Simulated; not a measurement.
**Mg on Cu(100): change of the work function**

How does Mg on the hollow site change the work function of Cu(100) as the layer fills?

Method: plane-wave DFT, PBE, built-in PAW.

## (1) Starting point

The cell holds 4 atoms: 4 Cu. Its edges and angles: a = 2.553 Å, b = 2.553 Å, c = 23.415 Å, α = 90.0°, β = 90.0°, γ = 90.0°. Vacuum lies along c.

## (2) The clean slab

The bare slab comes first, as the zero from which every change is counted. The two lowest layers are held at bulk places and the upper ones relax. The dipole correction removes the false field that a one-sided slab makes across the periodic vacuum, so each face gets a flat vacuum level of its own.

The input, input.yaml:

```yaml
crystal:
  lattice:
    - [2.5526554801, 0.0, 0.0]
    - [0.0, 2.5526554801, 0.0]
    - [0.0, 0.0, 23.415]
  atoms:
    - { symbol: Cu, position: [0.5, 0.5, 0.3843689942] }
    - { symbol: Cu, position: [0.0, 0.0, 0.4614563314] }
    - { symbol: Cu, position: [0.5, 0.5, 0.5385436686] }
    - { symbol: Cu, position: [0.0, 0.0, 0.6156310058] }
kpoints:
  mp_grid: { grid: [12, 12, 1] }
hamiltonian:
  xc: pbe
scf:
  occupations: { method: fermi_dirac, width: 0.1 }
  convergence: { dr2_threshold: 1.0e-08 }
efield:
  axis: 3
  dipole_correction: true
  ramp_position: 0.97
  ramp_width: 0.06
relax:
  f_tol: 0.02
  max_steps: 60
  constraints: [{ sites: [0, 1] }]
output:
  write_potential: true
  write_density: true
  volumetric_format: npy
```

The run is started by

```
$ dft run input.yaml --threads 4 --pin off --max-ram 16384MiB --backend cpu --events-out ev --progress --plain --runs-dir out
```

Numbers of over 12 decimals in the logs are rounded to 6 here.

Output:

```text
Engine: dft, aarch64-unknown-linux-gnu
Pseudopotentials: kind: paw
Pseudopotential: Cu, paw, valence charge 19, recommended cutoff 420 eV (normal), Cu.paw
Functional definition: PBE
  parameter kappa = 0.804
  parameter beta = 0.066725
  exchange = pbe_x(kappa = kappa, mu = beta*pi^2/3)
  correlation = pbe_c(beta = beta)
Crystal: 4 atoms, lattice volume = 152.573 Å³
Basis set: ecut = 420 eV, 3011 PW (Γ), exchange–correlation on 36×36×320 points (8 copies of the dense FFT grid, shifted against one another)
Bands: 46, of which v1, the nominal top of the filled ones, is band 38 counted from 1 (37 counted from 0)
Symmetry: 8 space group operations
k-points: 28 of 144
Non-local potential: Cu, projectors of the file, l = 0: 3, l = 1: 2, l = 2: 3, l = 3: 1
PAW form: soft (Blöchl's): semilocal exchange-correlation on the pseudo side does not see the compensation charge
PAW one-centre angular grid: Cu, 590 points (default); XC on 64 Gauss nodes
Initial density: superposition of atomic densities (neutral atoms: chi_scale 0, normalization atom), corrected by the library's trained network
Initial wavefunctions: pseudopotential atomic-orbital guess
Functional: x = pbe(κ = 0.804, μ = 0.219515), c = pbe(β = 0.066725)
SCF iter   1: F=—  HF=-26499.487320 eV  |F-HF|=—  |Δ(HF+E_count)|=         —  Δρ=1.44e-3  dr2=1.11e-2  ethr=1.77e-3  p=-0.000 e·Å  D=-7.17e-15 V/Å  ΔV_dip=0.00 eV  dr2_dipole=9.36e-9  V_vac-E_F(+/−)=4.49/4.49 eV  ⟨swp⟩=8.7  Hψ=5648  notcnv=0  defer=4
efield: sawtooth ramp at fractional position 0.9700 (set: `efield.ramp_position`, or a place that a band, a saddle search or an elastic batch's reference lends), width 0.0600; the density the first Hamiltonian is built on has a dipole p = -0.000 e·Å; the dipole correction subtracts the counter field D = -7.17e-15 V/Å, which shifts the + side's vacuum level by +0.00 eV against the − side's; the planar-averaged density in the ramp window peaks in size at 3.2e-5 e/Å³
preconditioner: auto → LDOS  [metal: Δε(μ)=0.060 eV  Ē_g=8.062 eV  σ=0.100 eV  W_gap=0.15  n_scr=18 (ndim 8)  ℏωp=19.9 eV  f_vac=0.639  D(μ)=1.29/eV (n_scr^D=8)  β→1.0]
SCF iter   2: F=—  HF=-26499.492234 eV  |F-HF|=—  |Δ(HF+E_count)|=   4.91e-3  Δρ=1.83e-3  dr2=4.23e-3  ethr=1.46e-5  p=-0.000 e·Å  D=-6.15e-6 V/Å  ΔV_dip=0.00 eV  dr2_dipole=8.99e-8  V_vac-E_F(+/−)=4.58/4.58 eV  ⟨swp⟩=2.9  Hψ=2867  notcnv=0  defer=39
SCF iter   3: F=—  HF=-26499.491934 eV  |F-HF|=—  |Δ(HF+E_count)|=   3.00e-4  Δρ=1.46e-3  dr2=1.64e-3  ethr=5.57e-6  p=-0.000 e·Å  D=-3.99e-5 V/Å  ΔV_dip=0.00 eV  dr2_dipole=2.09e-7  V_vac-E_F(+/−)=4.57/4.57 eV  ⟨swp⟩=2.5  Hψ=2210  notcnv=0  defer=39
SCF iter   4: F=—  HF=-26499.491508 eV  |F-HF|=—  |Δ(HF+E_count)|=   4.25e-4  Δρ=1.91e-4  dr2=1.24e-4  ethr=2.16e-6  p=0.000 e·Å  D=2.29e-5 V/Å  ΔV_dip=-0.00 eV  dr2_dipole=3.76e-9  V_vac-E_F(+/−)=4.57/4.57 eV  ⟨swp⟩=2.0  Hψ=1832  notcnv=0  defer=39
SCF iter   5: F=—  HF=-26499.491515 eV  |F-HF|=—  |Δ(HF+E_count)|=   6.70e-6  Δρ=1.10e-4  dr2=2.44e-5  ethr=1.63e-7  p=-0.000 e·Å  D=-1.13e-5 V/Å  ΔV_dip=0.00 eV  dr2_dipole=1.49e-9  V_vac-E_F(+/−)=4.58/4.58 eV  ⟨swp⟩=2.1  Hψ=1761  notcnv=0  defer=39
SCF iter   6: F=—  HF=-26499.491522 eV  |F-HF|=—  |Δ(HF+E_count)|=   7.00e-6  Δρ=1.05e-4  dr2=1.04e-5  ethr=3.21e-8  p=0.000 e·Å  D=2.18e-5 V/Å  ΔV_dip=-0.00 eV  dr2_dipole=1.22e-8  V_vac-E_F(+/−)=4.58/4.58 eV  ⟨swp⟩=2.0  Hψ=1843  notcnv=0  defer=39
SCF iter   7: F=—  HF=-26499.491515 eV  |F-HF|=—  |Δ(HF+E_count)|=   7.04e-6  Δρ=2.78e-5  dr2=8.10e-7  ethr=1.37e-8  p=0.000 e·Å  D=4.93e-6 V/Å  ΔV_dip=-0.00 eV  dr2_dipole=2.35e-11  V_vac-E_F(+/−)=4.58/4.58 eV  ⟨swp⟩=2.1  Hψ=1733  notcnv=0  defer=39
SCF iter   8: F=—  HF=-26499.491526 eV  |F-HF|=—  |Δ(HF+E_count)|=   1.13e-5  Δρ=2.01e-5  dr2=4.10e-7  ethr=1.07e-9  p=0.000 e·Å  D=3.53e-6 V/Å  ΔV_dip=-0.00 eV  dr2_dipole=2.39e-9  V_vac-E_F(+/−)=4.58/4.58 eV  ⟨swp⟩=2.0  Hψ=1851  notcnv=0  defer=39
SCF iter   9: F=—  HF=-26499.491526 eV  |F-HF|=—  |Δ(HF+E_count)|=   1.27e-7  Δρ=8.58e-6  dr2=8.09e-8  ethr=5.39e-10  p=0.000 e·Å  D=5.33e-7 V/Å  ΔV_dip=-0.00 eV  dr2_dipole=3.71e-10  V_vac-E_F(+/−)=4.58/4.58 eV  ⟨swp⟩=2.0  Hψ=1812  notcnv=0  defer=39
SCF iter  10: F=-26499.491526 eV  HF=-26499.491526 eV  |F-HF|=5.55e-8  |Δ(HF+E_count)|=   3.77e-8  Δρ=1.16e-6  dr2=1.64e-9  ethr=1.32e-11  p=0.000 e·Å  D=2.47e-7 V/Å  ΔV_dip=-0.00 eV  dr2_dipole=7.83e-12  V_vac-E_F(+/−)=4.58/4.58 eV  ⟨swp⟩=8.1  Hψ=9194  notcnv=0
SCF 1 converged in 10 iterations: F = -26499.491526 eV  dr2 = 1.64e-9
  greatest PAW one-centre occupation: 1.000 electrons in one spin orbital (limit 2), on the Cu atom at site 3 (counted from 0), in its partial waves of l = 0
relax step   1: F+E_penalty+E_count = -26499.49152650 eV  Δ(F+E_penalty+E_count) = +0.000e0 eV  max|allowed force component| = 2.181e-1 eV/Å  Δτ_max = 0.0000 Å  (10 SCF iters, accepted)
Initial density: handed on by an earlier stage of this run
Initial wavefunctions: those handed on with the density
iter 1 solved again at ethr=4.94e-7 eV; its pass at ethr=3.10e-3 eV (dr2=3.76e-4 eV) is discarded
SCF iter   1: F=—  HF=-26499.493642 eV  |F-HF|=—  |Δ(HF+E_count)|=         —  Δρ=7.18e-4  dr2=3.81e-4  ethr=4.94e-7  p=0.000 e·Å  D=6.55e-7 V/Å  ΔV_dip=-0.00 eV  dr2_dipole=5.33e-7  V_vac-E_F(+/−)=4.58/4.58 eV  ⟨swp⟩=2.8  Hψ=4247  notcnv=0  defer=52
efield: sawtooth ramp at fractional position 0.9700 (set: `efield.ramp_position`, or a place that a band, a saddle search or an elastic batch's reference lends), width 0.0600; the density the first Hamiltonian is built on has a dipole p = 0.000 e·Å; the dipole correction subtracts the counter field D = 6.55e-7 V/Å, which shifts the + side's vacuum level by -0.00 eV against the − side's; the planar-averaged density in the ramp window peaks in size at 2.3e-5 e/Å³
preconditioner: auto → LDOS  [metal: Δε(μ)=0.090 eV  Ē_g=8.129 eV  σ=0.100 eV  W_gap=0.22  n_scr=18 (ndim 8)  ℏωp=19.9 eV  f_vac=0.638  D(μ)=1.28/eV (n_scr^D=8)  β→1.0]
SCF iter   2: F=—  HF=-26499.493463 eV  |F-HF|=—  |Δ(HF+E_count)|=   1.80e-4  Δρ=1.93e-4  dr2=8.92e-5  ethr=4.94e-7  p=0.000 e·Å  D=2.69e-4 V/Å  ΔV_dip=-0.01 eV  dr2_dipole=1.27e-5  V_vac-E_F(+/−)=4.58/4.58 eV  ⟨swp⟩=2.1  Hψ=2198  notcnv=0  defer=52
SCF iter   3: F=—  HF=-26499.493458 eV  |F-HF|=—  |Δ(HF+E_count)|=   4.73e-6  Δρ=1.84e-4  dr2=3.53e-5  ethr=1.17e-7  p=0.000 e·Å  D=1.03e-4 V/Å  ΔV_dip=-0.00 eV  dr2_dipole=5.88e-7  V_vac-E_F(+/−)=4.58/4.58 eV  ⟨swp⟩=2.0  Hψ=1859  notcnv=0  defer=52
SCF iter   4: F=—  HF=-26499.493455 eV  |F-HF|=—  |Δ(HF+E_count)|=   2.82e-6  Δρ=9.12e-5  dr2=8.65e-6  ethr=4.64e-8  p=0.000 e·Å  D=1.63e-4 V/Å  ΔV_dip=-0.00 eV  dr2_dipole=1.04e-7  V_vac-E_F(+/−)=4.58/4.58 eV  ⟨swp⟩=2.0  Hψ=1849  notcnv=0  defer=52
SCF iter   5: F=—  HF=-26499.493458 eV  |F-HF|=—  |Δ(HF+E_count)|=   3.12e-6  Δρ=2.20e-5  dr2=5.03e-7  ethr=1.14e-8  p=0.000 e·Å  D=1.56e-4 V/Å  ΔV_dip=-0.00 eV  dr2_dipole=1.16e-8  V_vac-E_F(+/−)=4.58/4.58 eV  ⟨swp⟩=2.0  Hψ=1786  notcnv=0  defer=52
SCF iter   6: F=—  HF=-26499.493458 eV  |F-HF|=—  |Δ(HF+E_count)|=   2.31e-7  Δρ=1.23e-5  dr2=1.50e-7  ethr=6.62e-10  p=0.000 e·Å  D=1.63e-4 V/Å  ΔV_dip=-0.00 eV  dr2_dipole=2.72e-9  V_vac-E_F(+/−)=4.58/4.58 eV  ⟨swp⟩=2.0  Hψ=1850  notcnv=0  defer=52
SCF iter   7: F=-26499.493458 eV  HF=-26499.493458 eV  |F-HF|=7.91e-9  |Δ(HF+E_count)|=   8.22e-8  Δρ=2.24e-6  dr2=5.36e-9  ethr=1.32e-11  p=0.000 e·Å  D=1.65e-4 V/Å  ΔV_dip=-0.00 eV  dr2_dipole=5.96e-12  V_vac-E_F(+/−)=4.58/4.58 eV  ⟨swp⟩=8.1  Hψ=9402  notcnv=0
SCF 2 converged in 7 iterations: F = -26499.493458 eV  dr2 = 5.36e-9
  greatest PAW one-centre occupation: 1.000 electrons in one spin orbital (limit 2), on the Cu atom at site 0 (counted from 0), in its partial waves of l = 0
relax step   2: F+E_penalty+E_count = -26499.49345845 eV  Δ(F+E_penalty+E_count) = -1.932e-3 eV  max|allowed force component| = 1.395e-1 eV/Å  Δτ_max = 0.0117 Å  (7 SCF iters, accepted)
SCF iter   1: F=—  HF=-26499.495296 eV  |F-HF|=—  |Δ(HF+E_count)|=         —  Δρ=1.19e-3  dr2=9.92e-4  ethr=1.36e-5  p=0.000 e·Å  D=1.65e-4 V/Å  ΔV_dip=-0.00 eV  dr2_dipole=3.18e-9  V_vac-E_F(+/−)=4.58/4.58 eV  ⟨swp⟩=3.2  Hψ=3121  notcnv=0  defer=52
efield: sawtooth ramp at fractional position 0.9700 (set: `efield.ramp_position`, or a place that a band, a saddle search or an elastic batch's reference lends), width 0.0600; the density the first Hamiltonian is built on has a dipole p = 0.000 e·Å; the dipole correction subtracts the counter field D = 1.65e-4 V/Å, which shifts the + side's vacuum level by -0.00 eV against the − side's; the planar-averaged density in the ramp window peaks in size at 2.2e-5 e/Å³
preconditioner: auto → LDOS  [metal: Δε(μ)=0.088 eV  Ē_g=8.129 eV  σ=0.100 eV  W_gap=0.21  n_scr=18 (ndim 8)  ℏωp=19.9 eV  f_vac=0.638  D(μ)=1.29/eV (n_scr^D=8)  β→1.0]
SCF iter   2: F=—  HF=-26499.494825 eV  |F-HF|=—  |Δ(HF+E_count)|=   4.71e-4  Δρ=3.85e-4  dr2=2.55e-4  ethr=1.31e-6  p=0.000 e·Å  D=5.86e-4 V/Å  ΔV_dip=-0.01 eV  dr2_dipole=3.47e-5  V_vac-E_F(+/−)=4.57/4.58 eV  ⟨swp⟩=2.0  Hψ=2546  notcnv=0  defer=52
SCF iter   3: F=—  HF=-26499.494799 eV  |F-HF|=—  |Δ(HF+E_count)|=   2.58e-5  Δρ=4.05e-4  dr2=1.71e-4  ethr=3.36e-7  p=0.000 e·Å  D=4.58e-4 V/Å  ΔV_dip=-0.01 eV  dr2_dipole=3.20e-6  V_vac-E_F(+/−)=4.57/4.58 eV  ⟨swp⟩=2.2  Hψ=2080  notcnv=0  defer=52
SCF iter   4: F=—  HF=-26499.494776 eV  |F-HF|=—  |Δ(HF+E_count)|=   2.40e-5  Δρ=6.85e-5  dr2=6.36e-6  ethr=2.25e-7  p=0.000 e·Å  D=4.56e-4 V/Å  ΔV_dip=-0.01 eV  dr2_dipole=2.49e-7  V_vac-E_F(+/−)=4.57/4.58 eV  ⟨swp⟩=2.0  Hψ=1803  notcnv=0  defer=52
SCF iter   5: F=—  HF=-26499.494796 eV  |F-HF|=—  |Δ(HF+E_count)|=   2.04e-5  Δρ=2.59e-5  dr2=9.69e-7  ethr=8.37e-9  p=0.000 e·Å  D=4.76e-4 V/Å  ΔV_dip=-0.01 eV  dr2_dipole=9.11e-8  V_vac-E_F(+/−)=4.57/4.58 eV  ⟨swp⟩=2.9  Hψ=1992  notcnv=0  defer=52
SCF iter   6: F=—  HF=-26499.494796 eV  |F-HF|=—  |Δ(HF+E_count)|=   1.95e-7  Δρ=7.49e-6  dr2=6.43e-8  ethr=1.27e-9  p=0.000 e·Å  D=4.75e-4 V/Å  ΔV_dip=-0.01 eV  dr2_dipole=4.70e-9  V_vac-E_F(+/−)=4.57/4.58 eV  ⟨swp⟩=2.0  Hψ=1717  notcnv=0  defer=52
SCF iter   7: F=—  HF=-26499.494796 eV  |F-HF|=—  |Δ(HF+E_count)|=   2.25e-7  Δρ=3.81e-6  dr2=1.47e-8  ethr=1.32e-11  p=0.000 e·Å  D=4.89e-4 V/Å  ΔV_dip=-0.01 eV  dr2_dipole=1.12e-10  V_vac-E_F(+/−)=4.57/4.58 eV  ⟨swp⟩=9.8  Hψ=9018  notcnv=0
SCF iter   8: F=—  HF=-26499.494796 eV  |F-HF|=—  |Δ(HF+E_count)|=   7.59e-8  Δρ=3.61e-6  dr2=1.52e-8  ethr=1.32e-11  p=0.000 e·Å  D=4.94e-4 V/Å  ΔV_dip=-0.01 eV  dr2_dipole=3.72e-10  V_vac-E_F(+/−)=4.57/4.58 eV  ⟨swp⟩=9.1  Hψ=8386  notcnv=0
SCF iter   9: F=-26499.494796 eV  HF=-26499.494796 eV  |F-HF|=1.08e-9  |Δ(HF+E_count)|=   1.26e-8  Δρ=1.23e-6  dr2=2.58e-9  ethr=1.32e-11  p=0.000 e·Å  D=4.96e-4 V/Å  ΔV_dip=-0.01 eV  dr2_dipole=1.01e-10  V_vac-E_F(+/−)=4.57/4.58 eV  ⟨swp⟩=6.8  Hψ=8438  notcnv=0
SCF 3 converged in 9 iterations: F = -26499.494796 eV  dr2 = 2.58e-9
relax step   3: F+E_penalty+E_count = -26499.49479638 eV  Δ(F+E_penalty+E_count) = -1.338e-3 eV  max|allowed force component| = 2.096e-3 eV/Å  Δτ_max = 0.0196 Å  (9 SCF iters, accepted)
NSCF: frozen V_eff on 28 k-points
the band table was solved once a step of the walk had ended and its energy, with any forces and stress, was formed, with the checks that follow a solve (6803 applications of the Hamiltonian). They found nothing against the state; the energy, forces and stress were not computed again (output.eigenvalues in the input reference)
WARN: The output density's exchange-correlation potential varies sharply where the density is thin. Do not read a vacuum level from v_tot or v_xc, or from such a field of the output density. On a cell that repeats whose density bears no net charge and no dipole along the vacuum's axis use v_es (v_loc + v_h of the components); under efield.dipole_correction with no amplitude use v_es + v_field, which holds any externa [...]
SCF converged after 9 iterations
Free energy (F): -26499.494796 eV
Harris-Foulkes:  -26499.494796 eV  (|F-HF|=1.08e-9)
Internal energy: -26499.450325 eV  (E = F + TS)
E sigma→0 (E₀):  -26499.472561 eV
Entropy (-TS):   -0.044472 eV (-11.118 meV/atom)
Fermi energy:    2.077824 eV
Dipole field:    D = 0.000480 V/Å  (p = 0.000405 e·Å, saw-weighted, corrected)
Work function:   Φ+ = 4.5707 eV   Φ− = 4.5819 eV
Levels:          The Fermi level and band energies are counted from a zero that moves with the ramp; work functions are not
--- Per-component energies (eV) ---
  E_band       = -2536.166481
  E_kinetic    = 1198.309528
  E_local      = -168854.316736  (includes V_loc(G=0)·N_el)
  E_nonlocal   = 1567.140432
  E_hartree    = 82915.850747
  E_xc         = -355.051919
  E_vxc        = -457.887175  (∫ρ·V_xc dr)
  E_paw        = -6658.907342  (= ΣΔE_a)
  E_vpaw       = -1821.114881  (= ΣTr[D̂ρ^β])
  E_aug_tail   = 0.001125  (compensation charges beyond the density's cutoff)
  E_efield     = 0.000000  (sawtooth field / dipole correction)
  E_vefield    = -0.000313  (∫n·V_field dr)
  E_ewald      = 63687.523840
  E_smearing   = -0.044472  (= −TS)
  E_closure    = -0.000000  (closes the sum)
  Σ components = -26499.494796   (vs F -26499.494796, Δ=0.00e0)
--- Forces (eV/Å), atoms counted from 1 ---
  atom   1  Cu     0.00000000     0.00000000     0.10441413
  atom   2  Cu    -0.00000000     0.00000000    -0.10661282
  atom   3  Cu     0.00000000     0.00000000     0.00010979
  atom   4  Cu     0.00000000     0.00000000     0.00209603
  max |Σ_I F_I| component: 7.12e-6 eV/Å
--- Band table (eV; the first three rows and the last of 28) ---
  k-point 0: bands = [... 34 lower, 0.3997, 0.6183, 0.6474, 0.6474, 0.6479, 1.6164, 3.1949, 6.4525, ... 4 higher]
  k-point 1: bands = [... 34 lower, 0.4671, 0.5052, 0.5494, 0.6055, 0.6780, 1.9009, 3.5303, 6.6065, ... 4 higher]
  k-point 2: bands = [... 34 lower, 0.4625, 0.4862, 0.5546, 0.6159, 0.6727, 2.5350, 4.3478, 7.0666, ... 4 higher]
  k-point 27: bands = [... 34 lower, 1.0039, 1.0231, 4.5597, 4.5597, 6.7457, 6.7457, 9.5125, 9.5174, ... 4 higher]
--- Relaxed structure (3 steps of the walk, 3 accepted, 0 SCFs on fresh bases) ---
  F+E_penalty+E_count = -26499.49479638 eV   max|allowed force component| = 2.096e-3 eV/Å
  atoms:
    - { symbol: Cu, position: [0.5, 0.5, 0.384369] }
    - { symbol: Cu, position: [0.0, 0.0, 0.461456] }
    - { symbol: Cu, position: [0.5, 0.5, 0.539882] }
    - { symbol: Cu, position: [0, 0.0, 0.615758] }
```

Wall time 20 s (4 threads of Arm Neoverse V1, shared host); peak memory 0.5 GiB; 74 s of CPU time.

Step by step:

```
step  energy less that of the first step (eV)  largest force component (eV/Å)
   1                                   0.0000                          0.2181
   2                                  -0.0019                          0.1395
   3                                  -0.0033                          0.0021
```

The run keeps the 8 symmetry operations that it works with, so distortions that break them were not tested.

The atoms that moved most (Å):

```
atom     dx     dy     dz  length
 Cu3  0.000  0.000  0.031   0.031
```

Final coordinates:

```cif
data_structure
_symmetry_space_group_name_H-M 'P 1'
_symmetry_Int_Tables_number 1
_cell_length_a 2.5527
_cell_length_b 2.5527
_cell_length_c 23.4150
_cell_angle_alpha 90.000
_cell_angle_beta 90.000
_cell_angle_gamma 90.000
_cell_volume 152.57
loop_
_atom_site_label
_atom_site_type_symbol
_atom_site_fract_x
_atom_site_fract_y
_atom_site_fract_z
_atom_site_occupancy
Cu1 Cu 0.50000 0.50000 0.38437 1
Cu2 Cu 0.00000 0.00000 0.46146 1
Cu3 Cu 0.50000 0.50000 0.53988 1
Cu4 Cu 0.00000 0.00000 0.61576 1
```

This step gave:

* energy at zero smearing: -26499.4726 eV
* work function, upper face: 4.571 eV
* dipole along the normal: 4.05e-4 e·Å

Running mean over 1.805 Å of the planar mean; the ramp of the sawtooth is left out. Electron's electrostatic potential energy less the Fermi level against z:

z (Å), electron's electrostatic potential energy less the Fermi level (eV) and a bar from the least value:
```
        3       4.58 ##############################
        4       4.58 ##############################
        5       4.58 ##############################
        6       4.54 ##############################
        7       4.10 #############################
        8      -1.44 #################
        9      -8.30 #
       10      -8.72 
       11      -8.72 
       12      -8.55 #
       13      -8.94 
       14      -8.80 
       15      -5.53 ########
       16       3.08 ###########################
       17       4.46 ##############################
       18       4.56 ##############################
       19       4.57 ##############################
       20       4.57 ##############################
```

The relaxation took 3 steps and lowered the energy by 0.0033 eV; the largest force on the free atoms ends at 0.0021 eV/Å.

The work function of the upper face is 4.57 eV.

(Continued in part 2 of 3.)

[Logs are printed without paths, hosts, clocks, repeated set-up lines and the standing remarks that a program may print on its own settings, such as how far it seeks lower states.]

[Hosts, paths, dates, database ids (printed as entryN), source tags and the programs' standing remarks are cut or masked in the printed files.]

[Maps of the electrostatic potential energy from the program leave out the sawtooth potential of an applied field or a dipole correction, so their vacuum need not be flat; planar profiles and work functions include it.]
